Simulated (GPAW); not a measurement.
# Magnetic state of 1 ML Cr on Cu(001), 1 substrate layers from several starts, part 2 of 2

A self-consistent run ends on one state, which hangs on the start. Several orders of 1 ML Cr on Cu(001), 1 substrate layers are started in GPAW and their energies compared.

GPAW 26.7.0; LDA; plane waves with GPAW's PAW setups, scalar-relativistic.

So far. Step 2 (Order 1, typed as ferro +): After 29 cycles the seed has died away: no moment is left. Step 3 (Order 2, typed as antiferro q=(0,1/2,0) +-): It lies 158 meV a seeded atom under the first start, and its largest moment is 2.28 μB against 1.4e-5 μB.

## 4. Run 3 (antiferro q=(1/2,1/2,0) +-)

Reversing part of the moments tests the sign of the couplings between them.

This order needs a doubled cell of 4 atoms. Its mesh is chosen so that both cells sample the same points.

The input, order3.py:

```python
import json
import numpy as np
from ase import Atoms
from ase.parallel import paropen, parprint
from gpaw import GPAW

atoms = Atoms(['Cu', 'Cu', 'Cr', 'Cr'],
    cell=[[5.112382, 0.0, 0.0],
         [2.556191, 2.556191, 0.0],
         [0.0, 0.0, 15.810192]],
    scaled_positions=[[0.0, 0.0, 0.442752],
         [0.5, 0.0, 0.442752],
         [0.0, 0.5, 0.557248],
         [0.5, 0.5, 0.557248]],
    pbc=True,
    magmoms=[0.0, 0.0, 2.5, -2.5])
atoms.calc = GPAW(mode={'name': 'pw', 'ecut': 550},
    xc='LDA',
    kpts={'size': (5, 10, 1), 'gamma': True},
    occupations={'name': 'fermi-dirac', 'width': 0.1},
    convergence={'density': 1e-05, 'energy': 1e-05},
    maxiter=200,
    symmetry={'tolerance': 1e-4},
    txt='order3.txt')
e = atoms.get_potential_energy(force_consistent=True)
res = {'free_energy': e, 'energy_sigma0': atoms.get_potential_energy(), 'fermi_energy': atoms.calc.get_fermi_level()}
res['moments'] = atoms.get_magnetic_moments().tolist()
res['total'] = atoms.get_magnetic_moment()
parprint('site moments (muB):', np.round(res['moments'], 3))
parprint(f"total moment: {res['total']:.3f} muB")
parprint(f'free energy: {e:.6f} eV')
atoms.calc.write('order3.gpw')
with paropen('results.json', 'w') as f:
    json.dump(res, f)
```

Started as:

```console
> OMP_NUM_THREADS=1 mpirun -n 4 gpaw python order3.py > order3.log
```

Log:

```text
site moments (muB): [-0.    -0.     2.732 -2.732]
total moment: -0.000 muB
free energy: -25.213618 eV

--- order3.txt ---
Input parameters:
  mode=PW(ecut=550),
  convergence={'density': 1e-05, 'energy': 1e-05},
  kpts=MonkhorstPack(size=(5, 10, 1), gamma=True),
  maxiter=200,
  occupations=Occupations(name='fermi-dirac', width=0.1),
  symmetry=Symmetry(tolerance=0.0001),
  xc=XC(name='LDA')

[...]
|         22 |         1.954 |     0.000 |         1.954 |     0.000 |
|         23 |         3.175 |     0.000 |         3.175 |     0.000 |
|         24 |         3.175 |     0.000 |         3.175 |     0.000 |

Gap: 0.185 eV
Transition (v -> c):
  (s=1, k=17, n=16, [0.40, -0.30, 0.00]) -> (s=1, k=24, n=17, [0.40, 0.40, 0.00])
Direct/indirect transitions are different
Direct gap: 0.247 eV
Transition at: (s=1, k=17, n=16, [0.40, -0.30, 0.00])

[key lines of the parts left out:]
Free energy:     -25.213618
Converged in 32 steps
dipole moment: (-34.812223, -11.196945, -0.053370)  # |e|*Ang
Fermi level: -1.387
```

Wall time 89 s (4 MPI ranks of Arm Neoverse V2, shared host); peak memory 1.2 GiB.

Spin moment in the augmentation sphere by atom:

```
atom  spin moment in the augmentation sphere (μB)
 Cu1                                         0.00
 Cu2                                         0.00
 Cr3                                         2.73
 Cr4                                        -2.73
```

Numbers from this step:

| Item | Value |
| --- | --- |
| magnetization | 0 μB |
| final state | antiferromagnetic |

It lies 377 meV a seeded atom under the first start, and its largest moment is 2.73 μB against 1.4e-5 μB.

## 5. Order 4, typed as no spin polarisation

A run without seeds gives the energy of the state without moments.

The input, nospin.py:

```python
import json
import numpy as np
from ase import Atoms
from ase.parallel import paropen, parprint
from gpaw import GPAW

atoms = Atoms(['Cu', 'Cr'],
    cell=[[2.556191, 0.0, 0.0],
         [0.0, 2.556191, 0.0],
         [0.0, 0.0, 15.810192]],
    scaled_positions=[[0.0, 0.0, 0.442752],
         [0.5, 0.5, 0.557248]],
    pbc=True)
atoms.calc = GPAW(mode={'name': 'pw', 'ecut': 550},
    xc='LDA',
    kpts={'size': (10, 10, 1), 'gamma': True},
    occupations={'name': 'fermi-dirac', 'width': 0.1},
    convergence={'density': 1e-05, 'energy': 1e-05},
    maxiter=200,
    symmetry={'tolerance': 1e-4},
    txt='nospin.txt')
e = atoms.get_potential_energy(force_consistent=True)
res = {'free_energy': e, 'energy_sigma0': atoms.get_potential_energy(), 'fermi_energy': atoms.calc.get_fermi_level()}
parprint(f'free energy: {e:.6f} eV')
atoms.calc.write('nospin.gpw')
with paropen('results.json', 'w') as f:
    json.dump(res, f)
```

Started as:

```console
> OMP_NUM_THREADS=1 mpirun -n 4 gpaw python nospin.py > nospin.log
```

Log:

```text
free energy: -12.230087 eV

--- nospin.txt ---
Input parameters:
  mode=PW(ecut=550),
  convergence={'density': 1e-05, 'energy': 1e-05},
  kpts=MonkhorstPack(size=(10, 10, 1), gamma=True),
  maxiter=200,
  occupations=Occupations(name='fermi-dirac', width=0.1),
  symmetry=Symmetry(tolerance=0.0001),
  xc=XC(name='LDA')

Diagonalizing LCAO Hamiltonian
Converting LCAO to pw mode
   .-----.
  /|     |
 * |     |
[...]
|------------|---------------|-----------|
|          0 |        -8.453 |     2.000 |
|          1 |        -5.829 |     2.000 |
|          2 |        -5.359 |     2.000 |
|          3 |        -3.858 |     2.000 |
|          4 |        -3.858 |     2.000 |
[...]
|         11 |        -0.433 |     0.000 |
|         12 |         0.170 |     0.000 |
|         13 |         3.167 |     0.000 |
|         14 |         3.256 |     0.000 |

No gap
No difference between direct/indirect transitions

[key lines of the parts left out:]
Free energy:     -12.230087
Converged in 25 steps
dipole moment: (-5.602523, -5.602523, -0.038203)  # |e|*Ang
Fermi level: -1.646
```

Run time: 8.7 s. Hardware: 4 MPI ranks; peak memory 0.68 GiB.

Numbers from this step:

```
final state : non-magnetic (no spin polarisation)
```

It ends in the same state without moments as the first start; the 5.6e-6 meV between them is numerical noise.

## 6. A faulty input

An input with a fault is tried, to see how the program answers.

The input, run.py:

```python
import json
import numpy as np
from ase import Atoms
from ase.parallel import paropen, parprint
from gpaw import GPAW

atoms = Atoms(['Cu', 'Cr'],
    cell=[[2.556191, 0.0, 0.0],
         [0.0, 2.556191, 0.0],
         [0.0, 0.0, 15.810192]],
    scaled_positions=[[0.0, 0.0, 0.442752],
         [0.5, 0.5, 0.557248]],
    pbc=True,
    magmoms=[0.0, 2.5])
atoms.calc = GPAW(mode={'name': 'pw', 'ecut': 120},
    xc='LDA',
    kpts={'size': (10, 10, 1), 'gamma': True},
    occupations={'name': 'fermi-dirac', 'width': 0.1},
    convergence={'density': 1e-05, 'energy': 1e-05},
    maxiter=60,
    symmetry={'tolerance': 1e-4},
    txt='run.txt')
e = atoms.get_potential_energy(force_consistent=True)
res = {'free_energy': e, 'energy_sigma0': atoms.get_potential_energy(), 'fermi_energy': atoms.calc.get_fermi_level()}
res['moments'] = atoms.get_magnetic_moments().tolist()
res['total'] = atoms.get_magnetic_moment()
parprint('site moments (muB):', np.round(res['moments'], 3))
parprint(f"total moment: {res['total']:.3f} muB")
parprint(f'free energy: {e:.6f} eV')
atoms.calc.write('run.gpw')
with paropen('results.json', 'w') as f:
    json.dump(res, f)
```

Started as:

```console
> OMP_NUM_THREADS=1 mpirun -n 4 gpaw python run.py > run.log
```

Log:

```text
site moments (muB): [0. 0.]
total moment: 0.000 muB
free energy: 110.718560 eV

--- run.txt ---
Input parameters:
  mode=PW(ecut=120),
  convergence={'density': 1e-05, 'energy': 1e-05},
  kpts=MonkhorstPack(size=(10, 10, 1), gamma=True),
  maxiter=60,
  occupations=Occupations(name='fermi-dirac', width=0.1),
  symmetry=Symmetry(tolerance=0.0001),
  xc=XC(name='LDA')

Diagonalizing LCAO Hamiltonian
Converting LCAO to pw mode
   .-----.
  /|     |
 * |     |
 | |     |
 | |     |
 | |     |
 | |     |
 | |     |
 | |     |
 | | Cr  |
 | |     |
 | |     |
 | |     |
 Cu|     |
 | |     |
 | |     |
 | |     |
 | |     |
 | |     |
 | .-----.
 |/     /
 *-----*

Atoms  # Å, Bohr magnetons
|   | symbol |        x |        y |        z |    initial magnetic moments |
|---|--------|----------|----------|----------|-----------------------------|
| 0 |     Cu | 0.000000 | 0.000000 | 6.999994 | ( 0.0000,  0.0000,  0.0000) |
| 1 |     Cr | 1.278096 | 1.278096 | 8.810198 | ( 0.0000,  0.0000,  2.5000) |

Number of symmetries: 8

BZ-sampling:
  Number of BZ points: 100
  Number of IBZ points: 21

  Monkhorst-Pack size: [10, 10, 1]
  Monkhorst-Pack shift: [0.05, 0.05, 0.0]

Plane wave coefficients: 320
Cutoff: 120.0 eV

Spin-components: 2 (collinear spins)
Bands:           16
Projectors:      12
Spin-degeneracy: 1
Datatype:        complex128

Parallelization:
  kpt:    4
  domain: 1
  band:   1

Density:
  Valence electrons: 17.0
  Components: 2
  Grid points: [ 7  7 40]
  Charge: 0.0  # |e|

Potential:
  Grid points: [ 7  7 40]

[... setups left out ...]
Reference energy: -73477.780409  # eV

convergence criteria:
- Maximum integral of absolute [dens]ity change: 1e-05 electrons / valence electron
- Maximum [total energy] change in last 3 cyles: 1e-05 eV / valence electron
- Maximum integral of absolute [eigenst]ate change: 4e-08 eV^2 / valence electron
maximum number of iterations: 60

SCF iterations
|iter     |      energy | eigst |  dens |  magmom |
|---------|-------------|-------|-------|---------|
|iter:   1|       0s |   34.139745 | +0.04 |       |  +2.4911|
|iter:   2|       0s |   73.918420 | -0.30 | -0.02 |  +2.3863|
|iter:   3|       0s |   90.180823 | -0.92 | -0.18 |  +2.2676|
|iter:   4|       0s |  105.371900 | -0.75 | -0.31 |  +1.9858|
|iter:   5|       0s |  109.944686 | -1.21 | -0.56 |  +1.6448|
|iter:   6|       1s |  110.683861 | -1.56 | -0.78 |  +1.1461|
|iter:   7|       1s |  110.734617 | -2.64 | -1.07 |  +0.7800|
|iter:   8|       1s |  110.736036 | -3.10 | -1.27 |  +0.4375|
|iter:   9|       1s |  110.747518 | -3.61 | -1.58 |  +0.2846|
|iter:  10|       1s |  110.748757 | -3.73 | -1.78 |  +0.0800|
|iter:  11|       1s |  110.748068 | -4.57 | -2.30 |  +0.0174|
|iter:  12|       1s |  110.748092 | -5.45 | -2.64 |  +0.0083|
|iter:  13|       1s |  110.748097c| -6.12 | -3.06 |  +0.0045|
|iter:  14|       1s |  110.748099c| -6.61 | -3.38 |  +0.0011|
|iter:  15|       2s |  110.748100c| -7.36 | -3.90 |  +0.0003|
|iter:  16|       2s |  110.748101c| -7.72c| -4.53 |  +0.0001|
|iter:  17|       2s |  110.748101c| -8.10c| -5.10c|  +0.0001|

Converged in 17 steps
Energy contributions relative to reference atoms: (reference = -73477.780409)

Energy contributions:
  Kinetic:        -548.861297
  Coulomb:         607.376609
  Zero:              1.025086
  External:          0.000000
  Xc:               51.237244
  Entropy:          -0.059082
  Spinorbit:         0.000000
  ----------------------------
  Free energy:     110.718560
  Extrapolated:    110.748101

dipole moment: (-7.434285, -7.434285, 0.081124)  # |e|*Ang

Total magnetic moment: (0.000000, 0.000000, 0.000051)

Local magnetic moments
|        x |        y |        z |
|----------|----------|----------|
| 0.000000 | 0.000000 | 0.000004 |  # Cu   0
| 0.000000 | 0.000000 | 0.000026 |  # Cr   1

Fermi level: -3.437
Eigenvalues  # (at kpt = [0.000, 0.000, 0.000])
| band index |      eig [eV] | occ [0-1] |      eig [eV] | occ [0-1] |
|------------|---------------|-----------|---------------|-----------|
|          0 |       -15.477 |     1.000 |       -15.477 |     1.000 |
|          1 |       -14.350 |     1.000 |       -14.350 |     1.000 |
|          2 |       -11.805 |     1.000 |       -11.805 |     1.000 |
|          3 |       -10.590 |     1.000 |       -10.590 |     1.000 |
|          4 |        -8.197 |     1.000 |        -8.197 |     1.000 |
|          5 |        -8.197 |     1.000 |        -8.197 |     1.000 |
|          6 |        -7.024 |     1.000 |        -7.024 |     1.000 |
|          7 |        -4.377 |     1.000 |        -4.377 |     1.000 |
[...]
|         11 |        -1.828 |     0.000 |        -1.828 |     0.000 |
|         12 |         1.972 |     0.000 |         1.972 |     0.000 |
|         13 |         2.584 |     0.000 |         2.584 |     0.000 |
|         14 |         3.254 |     0.000 |         3.254 |     0.000 |
|         15 |         4.927 |     0.000 |         4.927 |     0.000 |

No gap
No difference between direct/indirect transitions
```

Elapsed: 4.6 s, on 4 MPI ranks; peak memory 0.55 GiB; 17 s of CPU time.

Convergence was reached, yet the input spoils the result.

The fault in the input: a cutoff far too low.

The largest moment is 0 μB against 0 μB in the first run, and the free energy lies +123 eV from it.

So small a basis of waves describes the states badly; the cutoff must rise until moments and differences stand still.

## 7. The states side by side

These are free energies at a smearing of 0.1 eV, so its entropy term is in the differences. They are divided by the number of seeded atoms, so that cells of unlike size compare. Wavevectors q in the names are fractions of the reciprocal vectors of the first run's cell.

Orders:

```
                     start        final state  typed order kept  energy over the lowest (meV a seeded atom)  largest site moment (μB)  net moment (μB a primitive cell)  mesh matched  CPU time (s)
                   ferro +       non-magnetic                no                                       376.7                         0                                 0           yes          69.1
  antiferro q=(0,1/2,0) +-  antiferromagnetic               yes                                       218.4                     2.277                                 0           yes         225.2
antiferro q=(1/2,1/2,0) +-  antiferromagnetic               yes                                           0                     2.732                                 0           yes         355.7
      no spin polarisation       non-magnetic                 -                                       376.7                         0                                 0           yes         34.22
```

## 8. Results

```
lowest state found                 : antiferromagnetic (typed antiferro q=(1/2,1/2,0) +-)
largest site moment                : 2.73 μB
next state                         : antiferromagnetic, 218 meV a seeded atom higher
energy gained by spin polarisation : 377 meV a seeded atom
```

What this shows: The lowest state found is antiferromagnetic, reached from the start antiferro q=(1/2,1/2,0) +-, with moments up to 2.73 μB. The next state costs 218 meV a seeded atom. 1 start left the typed pattern (a sign turned or a seeded moment died), so such an energy belongs to the state reached, not the one typed. Only 4 starts are shown; other collinear patterns, canted and longer-period orders are not.

[Logs and program files are shortened in this print: banners, set-up blocks, solver, clock and traceback lines can be left out without a mark of their own.]

[Logs are printed without paths, hosts, clocks, repeated set-up lines and the standing remarks that a program may print on its own settings, such as how far it seeks lower states.]

[Hosts, paths, dates, database ids (printed as entryN), source tags and the programs' standing remarks are cut or masked in the printed files.]

[Where a cell is said to come from a database of computed structures, the database is the Materials Project.]
